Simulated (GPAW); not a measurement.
# Mn pairs in GaN: coupling against distance

Two Mn atoms replace host atoms of GaN on its cation sites. How does their coupling change with their distance?

Method: PBE; plane waves with GPAW's PAW setups, scalar-relativistic, in GPAW 26.7.0.

## 1. The structure

The structure is monoclinic, space group Cm (No. 8). The conventional cell has a = 11.047 Å, b = 6.378 Å, c = 10.370 Å, α = 90.00°, β = 90.00°, γ = 90.00°. Mn has 4 N at 1.95 Å nearest. Nearest to N lie 2 Mn at 1.95 Å and 2 Ga at 1.95 Å. N has 1 Mn at 1.95 Å and 3 Ga at 1.95 Å nearest. Nearest to Ga lie 4 N at 1.95 Å. Nearest to N lie 4 Ga at 1.95 Å. Model cell: substitutional dopants on the host's lattice, its constants typed without a cited source, atoms not relaxed. Farther neighbours and most contacts between anions are not listed.

This is the first member shown.

## 2. The first member

This run shows input and output; the others differ as the table says.

order1.py reads:

```python
import json
import numpy as np
from ase import Atoms
from ase.parallel import paropen, parprint
from gpaw import GPAW

atoms = Atoms(['Mn', 'N', 'Mn', 'N', 'Ga', 'N', 'Ga', 'N', 'Ga', 'N', 'Ga', 'N', 'Ga', 'N', 'Ga', 'N', 'Ga', 'N', 'Ga', 'N', 'Ga', 'N', 'Ga', 'N', 'Ga', 'N', 'Ga', 'N', 'Ga', 'N', 'Ga', 'N'],
    cell=[[6.378, 0.0, 0.0],
         [-3.189, 5.52351, 0.0],
         [0.0, 0.0, 10.37]],
    scaled_positions=[[0.0, 0.0, 0.0],
         [0.166667, 0.333333, 0.0615],
         [0.166667, 0.333333, 0.25],
         [0.0, 0.0, 0.3115],
         [0.0, 0.0, 0.5],
         [0.166667, 0.333333, 0.5615],
         [0.166667, 0.333333, 0.75],
         [0.0, 0.0, 0.8115],
         [0.0, 0.5, 0.0],
         [0.166667, 0.833333, 0.0615],
         [0.166667, 0.833333, 0.25],
         [0.0, 0.5, 0.3115],
         [0.0, 0.5, 0.5],
         [0.166667, 0.833333, 0.5615],
         [0.166667, 0.833333, 0.75],
         [0.0, 0.5, 0.8115],
         [0.5, 0.0, 0.0],
         [0.666667, 0.333333, 0.0615],
         [0.666667, 0.333333, 0.25],
         [0.5, 0.0, 0.3115],
         [0.5, 0.0, 0.5],
         [0.666667, 0.333333, 0.5615],
         [0.666667, 0.333333, 0.75],
         [0.5, 0.0, 0.8115],
         [0.5, 0.5, 0.0],
         [0.666667, 0.833333, 0.0615],
         [0.666667, 0.833333, 0.25],
         [0.5, 0.5, 0.3115],
         [0.5, 0.5, 0.5],
         [0.666667, 0.833333, 0.5615],
         [0.666667, 0.833333, 0.75],
         [0.5, 0.5, 0.8115]],
    pbc=True,
    magmoms=[4.5, 0.0, 4.5, 0.0, 0.0, 0.0, 0.0, 0.0, 0.0, 0.0, 0.0, 0.0, 0.0, 0.0, 0.0, 0.0, 0.0, 0.0, 0.0, 0.0, 0.0, 0.0, 0.0, 0.0, 0.0, 0.0, 0.0, 0.0, 0.0, 0.0, 0.0, 0.0])
atoms.calc = GPAW(mode={'name': 'pw', 'ecut': 600},
    xc='PBE',
    kpts={'size': (5, 5, 3), 'gamma': True},
    occupations={'name': 'fermi-dirac', 'width': 0.05},
    convergence={'density': 1e-05, 'energy': 1e-05},
    maxiter=200,
    mixer={'name': 'pulay', 'beta': 0.05, 'nmaxold': 6, 'weight': 50},
    symmetry={'tolerance': 1e-4},
    txt='order1.txt')
e = atoms.get_potential_energy(force_consistent=True)
res = {'free_energy': e, 'energy_sigma0': atoms.get_potential_energy(), 'fermi_energy': atoms.calc.get_fermi_level()}
res['moments'] = atoms.get_magnetic_moments().tolist()
res['total'] = atoms.get_magnetic_moment()
parprint('site moments (muB):', np.round(res['moments'], 3))
parprint(f"total moment: {res['total']:.3f} muB")
parprint(f'free energy: {e:.6f} eV')
atoms.calc.write('order1.gpw')
with paropen('results.json', 'w') as f:
    json.dump(res, f)
```

Launch:

```bash
> OMP_NUM_THREADS=1 mpirun -n 4 gpaw python order1.py > order1.log
```

The log of the run:

```text
site moments (muB): [ 3.427e+00 -2.600e-02  3.439e+00  1.800e-02  1.100e-02  2.000e-03
  1.000e-02  3.000e-03  2.600e-02  1.500e-02  2.900e-02  1.000e-02
  9.000e-03  5.000e-03  1.000e-02  3.000e-03  2.200e-02  2.000e-03
  2.100e-02  3.000e-03  2.000e-03  4.000e-03  2.000e-03  2.000e-03
  2.600e-02  1.500e-02  2.900e-02  1.000e-02  9.000e-03  5.000e-03
  1.000e-02  3.000e-03]
total moment: 8.000 muB
free energy: -201.550239 eV

--- order1.txt ---
Input parameters:
  mode=PW(ecut=600),
  convergence={'density': 1e-05, 'energy': 1e-05},
  kpts=MonkhorstPack(size=(5, 5, 3), gamma=True),
  maxiter=200,
  mixer=Pulay(name='pulay', nmaxold=6, beta=0.05, weight=50, sigma=0.015, g_ss=None),
  occupations=Occupations(name='fermi-dirac', width=0.05),
  symmetry=Symmetry(tolerance=0.0001),
  xc=XC(name='PBE')

Diagonalizing LCAO Hamiltonian
Converting LCAO to pw mode

          Ga      Ga
         N       N
           NGa     NGa
          N       N
            N       N
         Ga      Ga
           Ga      Ga
         NGa     NGa
            Mn      Ga
          NN      NN

         Ga N    Ga N
           Mn      Ga

Atoms  # Å, Bohr magnetons
|    | symbol |         x |        y |        z |    initial magnetic moments |
|----|--------|-----------|----------|----------|-----------------------------|
|  0 |     Mn |  0.000000 | 0.000000 | 0.000000 | ( 0.0000,  0.0000,  4.5000) |
|  1 |      N |  0.000003 | 1.841168 | 0.637755 | ( 0.0000,  0.0000,  0.0000) |
|  2 |     Mn |  0.000003 | 1.841168 | 2.592500 | ( 0.0000,  0.0000,  4.5000) |
|  3 |      N |  0.000000 | 0.000000 | 3.230255 | ( 0.0000,  0.0000,  0.0000) |
[...]
Zero:              1.042975
  External:          0.000000
  Xc:             -266.137968
  Entropy:          -0.033458
  Spinorbit:         0.000000
  ----------------------------
  Free energy:    -201.550239
  Extrapolated:   -201.533510

dipole moment: (-79.743247, -99.557723, -114.325772)  # |e|*Ang

Total magnetic moment: (0.000000, 0.000000, 7.999958)

Local magnetic moments
|        x |        y |         z |
|----------|----------|-----------|
| 0.000000 | 0.000000 |  3.426796 |  # Mn   0
| 0.000000 | 0.000000 | -0.025774 |  # N    1
| 0.000000 | 0.000000 |  3.438890 |  # Mn   2
| 0.000000 | 0.000000 |  0.017927 |  # N    3
| 0.000000 | 0.000000 |  0.010705 |  # Ga   4
[...]
| 0.000000 | 0.000000 |  0.008929 |  # Ga  28
| 0.000000 | 0.000000 |  0.004581 |  # N   29
| 0.000000 | 0.000000 |  0.009973 |  # Ga  30
| 0.000000 | 0.000000 |  0.002741 |  # N   31

Fermi level: 7.904
Eigenvalues  # (at kpt = [0.000, 0.000, 0.000])
| band index |      eig [eV] | occ [0-1] |      eig [eV] | occ [0-1] |
|------------|---------------|-----------|---------------|-----------|
|          0 |       -73.651 |     1.000 |       -69.790 |     1.000 |
|        ... |               |           |               |           |
|         67 |         5.596 |     1.000 |         5.679 |     1.000 |
|         68 |         5.613 |     1.000 |         5.705 |     1.000 |
|         69 |         5.647 |     1.000 |         6.001 |     1.000 |
|         70 |         5.919 |     1.000 |         6.174 |     1.000 |
[...]
|         80 |         8.280 |     0.001 |         9.897 |     0.000 |
|         81 |         8.510 |     0.000 |        10.019 |     0.000 |
|         82 |         8.545 |     0.000 |        10.379 |     0.000 |
|        ... |               |           |               |           |
|        100 |        13.099 |     0.000 |        13.599 |     0.000 |

No gap
No difference between direct/indirect transitions

[key lines of the parts left out:]
Converged in 32 steps
```

It took 16 min on 4 MPI ranks of Arm Neoverse V2, shared host; peak memory 3 GiB; 64 min of CPU time.

After 32 cycles the largest moment stands at 3.44 μB.

## 3. The series

All use a 5×5×3 mesh. Each member is run with parallel and with opposed moments. For E = −J e1·e2 with unit vectors, counted once a pair, J = (E_opposed − E_parallel) / 2n, n being the images of the partner at that distance, since the cell repeats. Farther images are folded into J, and in so small a cell they can weigh as much as the nearest, so J is an effective number of this cell and no pair coupling.

```
distance (Å)  atoms, n  parallel (eV)  opposed (eV)  opposed less parallel (meV)  J (meV)  mean moment, parallel (μB)  mean moment, opposed (μB)  net moment, parallel (μB a cell)
        3.18     32, 1      -201.5502     -201.4186                      +131.62   +65.81                        3.43                       3.28                              8.00
        4.50     32, 3      -201.2495     -201.2126                       +36.92    +6.15                        3.42                       3.41                              8.00
        5.18     32, 2      -201.2427     -201.2143                       +28.39    +7.10                        3.41                       3.41                              8.00
        6.09     32, 4      -201.2947     -201.2320                       +62.68    +7.83                        3.43                       3.40                              8.00
```

```
distance (Å) 5.18: J = +28.39 / (2 × 2) = +7.10 meV
```

## 4. Summary of results

- strongest coupling: +65.81 meV at distance (Å) 3.18
- parallel lower at: 3.18, 4.50, 5.18, 6.09
- opposed lower at: no member

**Reading.** Parallel moments are lower wherever the coupling is resolved; it is strongest at distance (Å) 3.18, +65.81 meV, and stands at +7.83 meV for the last member. Differences under about 1 meV are not resolved, and mesh and smearing were not tested in this series. The atoms were not relaxed, which can shift moments and couplings. The cells are small and neutral, with no compensating defects, so carriers and concentrations exceed those of most samples. Trends hold for the rows shown; the series may have further members. Spin–orbit coupling is left out.

[Logs and program files are shortened in this print: banners, set-up blocks, solver, clock and traceback lines can be left out without a mark of their own.]

[Logs are printed without paths, hosts, clocks, repeated set-up lines and the standing remarks that a program may print on its own settings, such as how far it seeks lower states.]

[Hosts, paths, dates, database ids (printed as entryN), source tags and the programs' standing remarks are cut or masked in the printed files.]

[Where a cell is said to come from a database of computed structures, the database is the Materials Project.]
